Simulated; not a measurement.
**Pd(111) + 1 layer Os(0001) / 5.0 Å vacuum / Pd(111): current against voltage**

How does Pd(111) + 1 layer Os(0001) / 5.0 Å vacuum / Pd(111) conduct as the bias rises, and where does the voltage fall?

Main program and level: unnamed code; plane-wave DFT, PBE, PAW files; density and current solved under bias between two reservoirs (Landauer), atoms on ideal sites; PAW set soft_1, in the first sound run; inputs show where later runs differ.

### Step 1. Starting point

The cell holds 23 atoms: 22 Pd and 1 Os. Cell: a = 2.751 Å, b = 2.751 Å, c = 66.106 Å, α = 90.0°, β = 90.0°, γ = 120.0°. It derives from Pd and Os. Regions: left lead, 12 atoms (11 Pd and 1 Os); right lead, 11 atoms (11 Pd). Vacuum lies along c.

### Step 2. Under bias

The density is solved on a 8×8 mesh with one point along the slab's normal, since vacuum closes the cell; the transmission takes a finer 18×18 mesh, because tunnelling weighs small parts of the zone. The current is taken at 300 K, and the energy step of 0.036 eV resolves that Fermi function; the density is filled with the wider smearing of 0.1 eV, which the coarser mesh needs. The outer part of each lead acts as a reservoir. Both signs of the bias are run because the two electrodes differ.

The input, input.yaml:

```yaml
crystal:
  lattice:
    - [2.7505039575, 0.0, 0.0]
    - [-1.3752519787, 2.3820063004, 0.0]
    - [0.0, 0.0, 66.1055121848]
  atoms:
    - { symbol: Pd, position: [0.0, 0.0, 0.1058913208] }
    - { symbol: Pd, position: [0.3333333333, 0.6666666667, 0.1398639353] }
    - { symbol: Pd, position: [0.6666666667, 0.3333333333, 0.1738365497] }
    - { symbol: Pd, position: [0.0, 0.0, 0.2078091641] }
    - { symbol: Pd, position: [0.3333333333, 0.6666666667, 0.2417817786] }
    - { symbol: Pd, position: [0.6666666667, 0.3333333333, 0.275754393] }
    - { symbol: Pd, position: [0.0, 0.0, 0.3097270074] }
    - { symbol: Pd, position: [0.3333333333, 0.6666666667, 0.3436996218] }
    - { symbol: Pd, position: [0.6666666667, 0.3333333333, 0.3776722363] }
    - { symbol: Pd, position: [0.0, 0.0, 0.4116448507] }
    - { symbol: Pd, position: [0.3333333333, 0.6666666667, 0.4456174651] }
    - { symbol: Os, position: [0.6666666667, 0.3333333333, 0.4787458771] }
    - { symbol: Pd, position: [0.3333333333, 0.6666666667, 0.5543825349] }
    - { symbol: Pd, position: [0.6666666667, 0.3333333333, 0.5883551493] }
    - { symbol: Pd, position: [0.0, 0.0, 0.6223277637] }
    - { symbol: Pd, position: [0.3333333333, 0.6666666667, 0.6563003782] }
    - { symbol: Pd, position: [0.6666666667, 0.3333333333, 0.6902729926] }
    - { symbol: Pd, position: [0.0, 0.0, 0.724245607] }
    - { symbol: Pd, position: [0.3333333333, 0.6666666667, 0.7582182214] }
    - { symbol: Pd, position: [0.6666666667, 0.3333333333, 0.7921908359] }
    - { symbol: Pd, position: [0.0, 0.0, 0.8261634503] }
    - { symbol: Pd, position: [0.3333333333, 0.6666666667, 0.8601360647] }
    - { symbol: Pd, position: [0.6666666667, 0.3333333333, 0.8941086792] }
kpoints:
  mp_grid: { grid: [8, 8, 1] }
hamiltonian:
  xc: pbe
  pseudopotentials: { kind: paw, paw: { folder: soft_1 } }
scf:
  occupations: { method: fermi_dirac, width: 0.1 }
  max_iter: 80
output:
  current_voltage:
    leads: [[4, 5], [16, 17]]
    bias: [0.5, -0.5, 1.0, -1.0]
    kmesh: [18, 18]
    de: 0.036
    electrode_ends: [11, 12]
  write_potential: true
  write_density: true
  volumetric_format: npy
  elf: true
```

The run is started by

```bash
> dft run input.yaml --threads 4 --pin off --max-ram 15360MiB --backend cpu --events-out ev --progress --plain --runs-dir out
```

Numbers of over 12 decimals in the logs are rounded to 6 here.

Output:

```text
Engine: dft, x86_64-unknown-linux-gnu
Pseudopotentials: kind: paw
Pseudopotential: Pd, paw, valence charge 18, recommended cutoff 420 eV (normal), soft_1/Pd.paw
Pseudopotential: Os, paw, valence charge 16, recommended cutoff 420 eV (normal), soft_1/Os.paw
Functional definition: PBE
  parameter kappa = 0.804
  parameter beta = 0.066725
  exchange = pbe_x(kappa = kappa, mu = beta*pi^2/3)
  correlation = pbe_c(beta = beta)
Crystal: 23 atoms, lattice volume = 433.105 Å³
Basis set: ecut = 420 eV, 8459 PW (Γ)
Bands: 248, of which v1, the nominal top of the filled ones, is band 206 counted from 1 (205 counted from 0)
Symmetry: 6 space group operations
Space group: P3m1 (ITA 156), of the structure as read, at distance tolerance 7.6e-5 Å
k-points: 10 of 64 (time reversal used)
Non-local potential: Pd, projectors of the file, l = 0: 2, l = 1: 2, l = 2: 2, l = 3: 1
Non-local potential: Os, projectors of the file, l = 0: 3, l = 1: 2, l = 2: 2, l = 3: 1
PAW form: soft (Blöchl's): semilocal exchange-correlation on the pseudo side does not see the compensation charge
PAW one-centre angular grid: Pd, 590 points (default); XC on 64 Gauss nodes
PAW one-centre angular grid: Os, 590 points (default); XC on 64 Gauss nodes
Initial wavefunctions: pseudopotential atomic-orbital guess
Functional: x = pbe(κ = 0.804, μ = 0.219515), c = pbe(β = 0.066725)
SCF iter   1: F=—  HF=-164816.248369 eV  |F-HF|=—  |Δ(HF+E_count)|=         —  Δρ=1.62e-1  dr2=1.16e3  ethr=3.10e-3  ⟨swp⟩=5.8  Hψ=8809  notcnv=0  defer=110
preconditioner: auto → LDOS  [metal: Δε(μ)=0.009 eV  Ē_g=7.568 eV  σ=0.100 eV  W_gap=0.02  n_scr=134 (ndim 8)  ℏωp=26.9 eV  f_vac=0.203  D(μ)=46.80/eV (n_scr^D=542)  β→1.0]
SCF iter   2: F=—  HF=-164859.410615 eV  |F-HF|=—  |Δ(HF+E_count)|=    4.32e1  Δρ=2.34e-1  dr2=4.62e3  ethr=3.10e-3  ⟨swp⟩=4.0  Hψ=6588  notcnv=0  defer=173  recentre
SCF iter   3: F=—  HF=-164795.935650 eV  |F-HF|=—  |Δ(HF+E_count)|=    6.35e1  Δρ=7.47e-2  dr2=7.88e2  ethr=3.10e-3  ⟨swp⟩=3.0  Hψ=6280  notcnv=0  defer=271
SCF iter   4: F=—  HF=-164787.368558 eV  |F-HF|=—  |Δ(HF+E_count)|=    8.57e0  Δρ=2.74e-2  dr2=5.43e1  ethr=3.10e-3  ⟨swp⟩=2.3  Hψ=3625  notcnv=0  defer=186
SCF iter   5: F=—  HF=-164787.039963 eV  |F-HF|=—  |Δ(HF+E_count)|=   3.29e-1  Δρ=1.42e-2  dr2=7.82e0  ethr=3.10e-3  ⟨swp⟩=1.9  Hψ=2917  notcnv=0  defer=187
SCF iter   6: F=—  HF=-164786.962318 eV  |F-HF|=—  |Δ(HF+E_count)|=   7.76e-2  Δρ=8.99e-3  dr2=1.43e1  ethr=1.90e-3  ⟨swp⟩=1.7  Hψ=2765  notcnv=0  defer=199
SCF iter   7: F=—  HF=-164786.905710 eV  |F-HF|=—  |Δ(HF+E_count)|=   5.66e-2  Δρ=2.44e-3  dr2=1.01e-1  ethr=1.90e-3  ⟨swp⟩=1.2  Hψ=2449  notcnv=0  defer=198
SCF iter   8: F=—  HF=-164786.902231 eV  |F-HF|=—  |Δ(HF+E_count)|=   3.48e-3  Δρ=1.16e-3  dr2=2.75e-1  ethr=2.45e-5  ⟨swp⟩=2.2  Hψ=3478  notcnv=0  defer=199
SCF iter   9: F=—  HF=-164786.902379 eV  |F-HF|=—  |Δ(HF+E_count)|=   1.48e-4  Δρ=1.21e-3  dr2=3.27e-1  ethr=2.45e-5  ⟨swp⟩=1.0  Hψ=2343  notcnv=0  defer=199
SCF iter  10: F=—  HF=-164786.901511 eV  |F-HF|=—  |Δ(HF+E_count)|=   8.68e-4  Δρ=3.91e-4  dr2=2.65e-2  ethr=2.45e-5  ⟨swp⟩=1.1  Hψ=2407  notcnv=0  defer=196
SCF iter  11: F=—  HF=-164786.901414 eV  |F-HF|=—  |Δ(HF+E_count)|=   9.76e-5  Δρ=1.01e-4  dr2=7.49e-4  ethr=6.44e-6  ⟨swp⟩=1.2  Hψ=2355  notcnv=0  defer=196
SCF iter  12: F=—  HF=-164786.901366 eV  |F-HF|=—  |Δ(HF+E_count)|=   4.79e-5  Δρ=3.95e-5  dr2=7.22e-5  ethr=1.82e-7  ⟨swp⟩=1.8  Hψ=2730  notcnv=0  defer=196
SCF iter  13: F=—  HF=-164786.901664 eV  |F-HF|=—  |Δ(HF+E_count)|=   2.98e-4  Δρ=1.58e-5  dr2=3.18e-6  ethr=1.75e-8  ⟨swp⟩=1.7  Hψ=3261  notcnv=0  defer=196
SCF iter  14: F=—  HF=-164786.901664 eV  |F-HF|=—  |Δ(HF+E_count)|=   5.38e-8  Δρ=6.77e-6  dr2=8.40e-7  ethr=7.72e-10  ⟨swp⟩=2.0  Hψ=3444  notcnv=0  defer=196
SCF iter  15: F=—  HF=-164786.901664 eV  |F-HF|=—  |Δ(HF+E_count)|=   4.44e-8  Δρ=4.10e-6  dr2=1.97e-7  ethr=2.04e-10  ⟨swp⟩=2.0  Hψ=3508  notcnv=0  defer=196
SCF iter  16: F=-164786.901664 eV  HF=-164786.901664 eV  |F-HF|=4.35e-8  |Δ(HF+E_count)|=   2.22e-8  Δρ=1.62e-6  dr2=4.58e-8  ethr=2.43e-11  ⟨swp⟩=12.8  Hψ=9920  notcnv=0
SCF 1 converged in 16 iterations: F = -164786.901664 eV  dr2 = 4.58e-8
  greatest PAW one-centre occupation: 1.000 electrons in one spin orbital (limit 2), on the Os atom at site 11 (counted from 0), in its partial waves of l = 0
bias +0 V, iteration  1: dr2 2.11e-1 eV, mean Fermi level 14.4735 eV
bias +0 V, iteration  2: dr2 4.69e-3 eV, mean Fermi level 14.4704 eV
bias +0 V, iteration  3: dr2 2.53e-3 eV, mean Fermi level 14.4759 eV
bias +0 V, iteration  4: dr2 2.99e-4 eV, mean Fermi level 14.4734 eV
bias +0 V, iteration  5: dr2 3.54e-5 eV, mean Fermi level 14.4738 eV
bias +0 V, iteration  6: dr2 7.47e-6 eV, mean Fermi level 14.4740 eV
bias +0 V, iteration  7: dr2 1.53e-6 eV, mean Fermi level 14.4739 eV
bias +0 V, iteration  8: dr2 2.16e-7 eV, mean Fermi level 14.4739 eV
bias +0 V, iteration  9: dr2 2.52e-8 eV, mean Fermi level 14.4739 eV
bias +0.5 V, iteration  1: dr2 2.59e3 eV, mean Fermi level 14.5083 eV
bias +0.5 V, iteration  2: dr2 4.51e2 eV, mean Fermi level 14.4620 eV
bias +0.5 V, iteration  3: dr2 2.61e1 eV, mean Fermi level 14.4716 eV
bias +0.5 V, iteration  4: dr2 4.27e-1 eV, mean Fermi level 14.4663 eV
bias +0.5 V, iteration  5: dr2 9.88e-3 eV, mean Fermi level 14.4651 eV
bias +0.5 V, iteration  6: dr2 9.78e-3 eV, mean Fermi level 14.4651 eV
bias +0.5 V, iteration  7: dr2 7.88e-4 eV, mean Fermi level 14.4652 eV
bias +0.5 V, iteration  8: dr2 1.55e-5 eV, mean Fermi level 14.4652 eV
bias +0.5 V, iteration  9: dr2 4.44e-6 eV, mean Fermi level 14.4653 eV
bias +0.5 V, iteration 10: dr2 5.16e-6 eV, mean Fermi level 14.4653 eV
bias +0.5 V, iteration 11: dr2 1.68e-7 eV, mean Fermi level 14.4653 eV
bias +0.5 V, iteration 12: dr2 1.04e-7 eV, mean Fermi level 14.4653 eV
bias +0.5 V, iteration 13: dr2 3.41e-8 eV, mean Fermi level 14.4653 eV
bias -0.5 V, iteration  1: dr2 2.88e-2 eV, mean Fermi level 14.4831 eV
bias -0.5 V, iteration  2: dr2 3.98e-3 eV, mean Fermi level 14.4831 eV
bias -0.5 V, iteration  3: dr2 4.12e-4 eV, mean Fermi level 14.4833 eV
bias -0.5 V, iteration  4: dr2 7.83e-5 eV, mean Fermi level 14.4832 eV
bias -0.5 V, iteration  5: dr2 3.50e-6 eV, mean Fermi level 14.4834 eV
bias -0.5 V, iteration  6: dr2 1.25e-6 eV, mean Fermi level 14.4833 eV
bias -0.5 V, iteration  7: dr2 3.74e-7 eV, mean Fermi level 14.4833 eV
bias -0.5 V, iteration  8: dr2 4.77e-8 eV, mean Fermi level 14.4833 eV
bias +1 V, iteration  1: dr2 1.39e-1 eV, mean Fermi level 14.4577 eV
bias +1 V, iteration  2: dr2 2.68e0 eV, mean Fermi level 14.4561 eV
bias +1 V, iteration  3: dr2 4.31e-1 eV, mean Fermi level 14.4570 eV
bias +1 V, iteration  4: dr2 8.51e-3 eV, mean Fermi level 14.4571 eV
bias +1 V, iteration  5: dr2 1.61e-3 eV, mean Fermi level 14.4572 eV
bias +1 V, iteration  6: dr2 1.36e-3 eV, mean Fermi level 14.4574 eV
bias +1 V, iteration  7: dr2 2.30e-3 eV, mean Fermi level 14.4580 eV
bias +1 V, iteration  8: dr2 8.52e-5 eV, mean Fermi level 14.4579 eV
bias +1 V, iteration  9: dr2 1.53e-4 eV, mean Fermi level 14.4577 eV
bias +1 V, iteration 10: dr2 5.02e-5 eV, mean Fermi level 14.4575 eV
[...]
bias -1 V, iteration  8: dr2 3.13e-4 eV, mean Fermi level 14.4919 eV
bias -1 V, iteration  9: dr2 2.00e-4 eV, mean Fermi level 14.4916 eV
bias -1 V, iteration 10: dr2 8.18e-5 eV, mean Fermi level 14.4916 eV
bias -1 V, iteration 11: dr2 1.26e-5 eV, mean Fermi level 14.4916 eV
bias -1 V, iteration 12: dr2 9.02e-6 eV, mean Fermi level 14.4916 eV
bias -1 V, iteration 13: dr2 4.31e-6 eV, mean Fermi level 14.4916 eV
bias -1 V, iteration 14: dr2 4.64e-6 eV, mean Fermi level 14.4916 eV
bias -1 V, iteration 15: dr2 8.06e-7 eV, mean Fermi level 14.4916 eV
bias -1 V, iteration 16: dr2 2.65e-7 eV, mean Fermi level 14.4916 eV
bias -1 V, iteration 17: dr2 2.10e-7 eV, mean Fermi level 14.4916 eV
bias -1 V, iteration 18: dr2 1.74e-7 eV, mean Fermi level 14.4916 eV
bias -1 V, iteration 19: dr2 2.13e-8 eV, mean Fermi level 14.4916 eV
transmission: 134 of 1332 steps passed
transmission: 267 of 1332 steps passed
[...]
transmission: 1406 of 1406 steps passed
WARN: The output density's exchange-correlation potential varies sharply where the density is thin. Do not read a vacuum level from v_tot or v_xc, or from such a field of the output density. On a cell that repeats whose density bears no net charge and no dipole along the vacuum's axis use v_es (v_loc + v_h of the components); under efield.dipole_correction with no amplitude use v_es + v_field, which holds any externa [...]
SCF converged after 16 iterations
Free energy (F): -164786.901664 eV
Harris-Foulkes:  -164786.901664 eV  (|F-HF|=4.35e-8)
Internal energy: -164785.503544 eV  (E = F + TS)
E sigma→0 (E₀):  -164786.202604 eV
Entropy (-TS):   -1.398119 eV (-60.788 meV/atom)
Fermi energy:    14.469796 eV
--- Per-component energies (eV) ---
  E_band       = -5364.817302
  E_kinetic    = 10360.995828
  E_local      = -710854.389426  (includes V_loc(G=0)·N_el)
  E_nonlocal   = 8352.904345
  E_hartree    = 350254.412996
  E_xc         = -3279.546692
  E_vxc        = -4097.818899  (∫ρ·V_xc dr)
  E_paw        = -92886.035966  (= ΣΔE_a)
  E_vpaw       = -9635.333474  (= ΣTr[D̂ρ^β])
  E_aug_tail   = 0.005754  (compensation charges beyond the density's cutoff)
  E_ewald      = 273266.149617
  E_smearing   = -1.398119  (= −TS)
  E_closure    = -0.000000  (closes the sum)
  Σ components = -164786.901664   (vs F -164786.901664, Δ=0.00e0)
--- Band table (eV; the first three rows and the last of 10) ---
  k-point 0: bands = [... 202 lower, 13.5832, 13.5832, 13.7248, 13.7248, 13.7464, 13.8335, 13.8335, 13.9172, ... 38 higher]
  k-point 1: bands = [... 202 lower, 13.4308, 13.4745, 13.5389, 13.5728, 13.6233, 13.6324, 13.7466, 13.8597, ... 38 higher]
  k-point 2: bands = [... 202 lower, 13.6750, 13.6997, 13.7112, 13.7987, 13.8879, 13.9382, 14.0080, 14.1295, ... 38 higher]
  k-point 9: bands = [... 202 lower, 14.4072, 14.4088, 14.4202, 14.4228, 14.8989, 19.2664, 19.2896, 19.3094, ... 38 higher]
--- Current–voltage curve ---
  leads      : [4, 5] from 7.00 to 29.46 and [16, 17] from 36.65 to 59.11 Å, reservoirs outside 21.29 and 44.81
  electrodes : end at 31.65 and 36.65 Å
  density    : 286 bands, filled at a thermal energy of 1.000e-1 eV; current at 300 K
  bias (V)   current (A)   every other point   every other energy   edges, levels   drop (V)   electrons moved   misfit (meV)   iterations
        +0      0.0000e0            0.0000e0             0.0000e0        0.0000e0     +0.000            0.00e0           31.5   9
      +0.5     1.4966e-6           1.3526e-6            1.4956e-6      1.8998e-10     +0.493           7.67e-3           31.7   13
      -0.5    -1.1258e-6          -1.2359e-6           -1.1252e-6       1.8946e-9     -0.492          -7.68e-3           32.2   8
        +1     3.8781e-6           3.3481e-6            3.8831e-6       4.9149e-9     +0.984           1.36e-2           31.2   18
        -1    -1.9194e-6          -2.2643e-6           -1.9173e-6       1.9999e-8     -0.986          -1.53e-2           33.1   19
  At 0 V the conductance is 2.3125e-6 S, 3.5296e13 S/m².
```

Elapsed: 9.8 min, on 4 threads of Intel Xeon Platinum 8375C at 2.90GHz (Ice Lake), shared host; peak memory 3.4 GiB.

Reading the cycles: dr2 is the Hartree energy of the density residual (eV), the measure of convergence; HF is the Harris–Foulkes estimate of the energy, which meets the free energy F at convergence.

Numbers from this step:

| Item | Value |
| --- | --- |
| free energy | -164786.9017 eV |
| energy at zero smearing | -164786.2026 eV |
| Fermi energy | 14.47 eV |
| conductance at 0 V | 3.53e13 S/m² |
| conductance at 0 V per cell | 0.02985 G₀ |
| current at 0.5 V | 1.50e-6 A |
| voltage drop at 0.5 V | 0.4931 V |
| current at -0.5 V | -1.13e-6 A |
| voltage drop at -0.5 V | -0.4916 V |
| current at 1 V | 3.88e-6 A |
| voltage drop at 1 V | 0.9840 V |
| current at -1 V | -1.92e-6 A |
| voltage drop at -1 V | -0.9857 V |
| cell area | 6.552 Å² |
| I/V at the lowest positive bias, per cell | 0.03863 G₀ |

Cell area 6.552 Å². Table of current through one cell, I by bias:

```
bias (V)  current through one cell, I (μA)
  -1.000                             -1.92
  -0.500                             -1.13
   0.000                                 0
   0.500                              1.50
   1.000                              3.88
```

Curves for up to five of the biases; the window between the two Fermi levels is ±V/2. Table of transmission per spin, zone mean by energy, zero at the mean Fermi level; read off at these points:

| energy (eV) | 0 V | 0.5 V | -0.5 V | 1 V | -1 V |
| --- | --- | --- | --- | --- | --- |
| -0.792 | - | - | - | 0.108 | 0.0528 |
| -0.720 | - | - | - | 0.0775 | 0.0561 |
| -0.648 | - | - | - | 0.0659 | 0.0396 |
| -0.612 | - | - | - | 0.0675 | 0.0314 |
| -0.540 | - | 0.102 | 0.0534 | 0.108 | 0.0398 |
| -0.468 | - | 0.0726 | 0.0544 | 0.0764 | 0.0325 |
| -0.396 | - | 0.0569 | 0.0363 | 0.0700 | 0.0577 |
| -0.360 | - | 0.0582 | 0.0309 | 0.0679 | 0.0299 |
| -0.288 | 0.0582 | 0.0482 | 0.0305 | 0.0611 | 0.0496 |
| -0.216 | 0.0607 | 0.0474 | 0.0333 | 0.0504 | 0.0222 |
| -0.144 | 0.0417 | 0.0509 | 0.0494 | 0.0450 | 0.0176 |
| -0.108 | 0.0373 | 0.0472 | 0.0307 | 0.0539 | 0.0176 |
| -0.036 | 0.0299 | 0.0399 | 0.0338 | 0.0469 | 0.0198 |
| 0.000 | 0.0281 | 0.0383 | 0.0420 | 0.0479 | 0.0188 |
| 0.036 | 0.0275 | 0.0372 | 0.0229 | 0.0501 | 0.0179 |
| 0.108 | 0.0242 | 0.0307 | 0.0190 | 0.0526 | 0.0188 |
| 0.144 | 0.0228 | 0.0290 | 0.0184 | 0.0487 | 0.0192 |
| 0.216 | 0.0222 | 0.0269 | 0.0176 | 0.0484 | 0.0197 |
| 0.288 | 0.0197 | 0.0253 | 0.0151 | 0.0457 | 0.0221 |
| 0.360 | - | 0.0238 | 0.0155 | 0.0311 | 0.0208 |
| 0.396 | - | 0.0233 | 0.0159 | 0.0294 | 0.0236 |
| 0.468 | - | 0.0279 | 0.0165 | 0.0265 | 0.0229 |
| 0.540 | - | 0.0210 | 0.0192 | 0.0417 | 0.0195 |
| 0.612 | - | - | - | 0.0234 | 0.0224 |
| 0.648 | - | - | - | 0.0234 | 0.0236 |
| 0.720 | - | - | - | 0.0302 | 0.0255 |
| 0.792 | - | - | - | 0.0206 | 0.0277 |

Open channels of the leads at 0 V, zone mean against energy, zero at the Fermi level:

```csv
energy (eV),channels left,channels right
-0.288,1.98,1.98
-0.252,2.04,2.13
-0.216,2.02,2.02
-0.180,2.06,1.94
-0.144,1.91,1.83
-0.108,1.91,1.85
-0.072,1.66,1.59
-0.036,1.52,1.43
0.000,1.34,1.30
0.036,1.10,1.02
0.072,1.00,1.04
0.108,0.910,0.910
0.144,0.910,0.910
0.180,0.929,0.818
0.216,0.651,0.651
0.252,0.651,0.605
0.288,0.485,0.485
```

Hartree potential energy less that at 0 V, planar mean against z:

```csv
z (Å),0.5 V (eV),-0.5 V (eV),1 V (eV),-1 V (eV)
0.0,-0.0121,0.00612,-0.0191,0.0145
2.5,0.103,-0.108,0.210,-0.213
5.0,0.215,-0.216,0.432,-0.431
7.5,0.241,-0.240,0.482,-0.482
10.0,0.241,-0.240,0.483,-0.482
12.5,0.240,-0.239,0.481,-0.480
15.0,0.239,-0.239,0.479,-0.478
17.5,0.238,-0.238,0.477,-0.478
20.0,0.239,-0.238,0.476,-0.477
22.5,0.240,-0.238,0.479,-0.478
25.0,0.240,-0.239,0.480,-0.479
27.5,0.238,-0.237,0.472,-0.476
30.0,0.236,-0.233,0.465,-0.466
32.5,0.230,-0.230,0.422,-0.460
35.0,-0.153,0.159,-0.289,0.323
37.5,-0.250,0.247,-0.496,0.493
40.0,-0.255,0.254,-0.505,0.510
42.5,-0.253,0.254,-0.503,0.509
45.0,-0.255,0.254,-0.508,0.510
47.5,-0.256,0.256,-0.511,0.513
50.0,-0.258,0.258,-0.515,0.516
52.5,-0.258,0.259,-0.516,0.517
55.0,-0.258,0.259,-0.516,0.517
57.5,-0.259,0.259,-0.517,0.518
60.0,-0.258,0.259,-0.516,0.518
62.5,-0.177,0.172,-0.348,0.344
65.0,-0.0629,0.0569,-0.120,0.115
```

ELF in the ca plane at fractional y = 0.333, with atoms of Pd and Os within 0.2 Å of it. It is the smooth field of the valence electrons, not physical close to the nuclei.

Ten even steps from '0' (0.01) to '9' (0.59), each cell a mean:
```
33333577643334332333345589853320000123333335
33334654663333322223345799984320000123333347
33334643563333322223345897994310000123333346
33333665653333322233345799974320000123333347
44333466643334333344444478754320000123443335
56533334333356533356544445555420001234664333
66533333333466543356643456666420001235665333
55433344433355533356534445554420001234554323
```
Columns run along c (16.0 Å, from fractional 0.34 to 0.58 of the cell), rows up along a (2.8 Å). Atoms in or near the plane, at fractional coordinates: Pd at (0.38, 0.67), Os at (0.48, 0.67).

Valence density in the ca plane at fractional y = 0.333, with atoms of Pd and Os within 0.2 Å of it. It is the smooth field of the valence electrons, not physical close to the nuclei.

Ten steps, logarithmic in the rise over the least value, from '0' (0 e/Å³) to '9' (15 e/Å³), each cell a mean:
```
23222467632223221223222467642000000012232224
22223689852122111112223578752100000001221236
11123699862111111111223688863100000001111237
22223689852122211122223578752100000011222236
33222356532233321233322356531000000012332224
45421233222245422245432233321000000013453212
55421122212345432345432223221000000013554211
44322233322245422234422234321000000013443222
```
Columns run along c (16.0 Å, from fractional 0.34 to 0.58 of the cell), rows up along a (2.8 Å). Atoms in or near the plane, at fractional coordinates: Pd at (0.38, 0.67), Os at (0.48, 0.67).

Electrostatic potential energy in the ca plane at fractional y = 0.333, with atoms of Pd and Os within 0.2 Å of it. With pseudopotentials it is smooth inside the atoms' cores, unlike the true potential.

Ten even steps from '0' (-50 eV) to '9' (20 eV), each cell a mean:
```
88999743579988899988898631368999999999889986
99998410268999999999998400048999999999999984
99998400158999999999998300037999999999999973
99998510269999999999998400048999999999999984
88899754689988899987898743479999999999888997
66799988899876789876789887899999999998667999
65789999999865689865689988899999999997557999
76799987899876789876789877789999999998668999
```
Columns run along c (16.0 Å, from fractional 0.34 to 0.58 of the cell; values clipped at the 3rd and 97th percentile), rows up along a (2.8 Å). Atoms in or near the plane, at fractional coordinates: Pd at (0.38, 0.67), Os at (0.48, 0.67).

The biased cycles converged, and the potential of a lead differs from one period to the next by at most 33 meV, within some hundredths of an eV as wanted.

By hand: at 1 V the transmission averages 0.0499 per spin between −V/2 and V/2, so I ≈ G0 T V = 7.748×10⁻⁵ S × 0.0499 × 1 V = 3.9e-6 A, against 3.9e-6 A from the program's sum.

### Step 3. Differences of the sweep

This step: plane-wave DFT, PBE, PAW files; density and current solved under bias between two reservoirs (Landauer), differences of the sweep; PAW set soft_1.

Table of dI/dV by differences by bias:

| bias (V) | dI/dV by differences (G0 a cell) |
| --- | --- |
| -0.750 | 0.0205 |
| -0.250 | 0.0291 |
| 0.250 | 0.0386 |
| 0.750 | 0.0615 |

Rectification, by row:

```
|V| (V)  I(+V) / |I(-V)|
    0.5            1.329
      1             2.02
```

(Part 1 of 2 ends here.)

[Logs are printed without paths, hosts, clocks, repeated set-up lines and the standing remarks that a program may print on its own settings, such as how far it seeks lower states.]

[Hosts, paths, dates, database ids (printed as entryN), source tags and the programs' standing remarks are cut or masked in the printed files.]
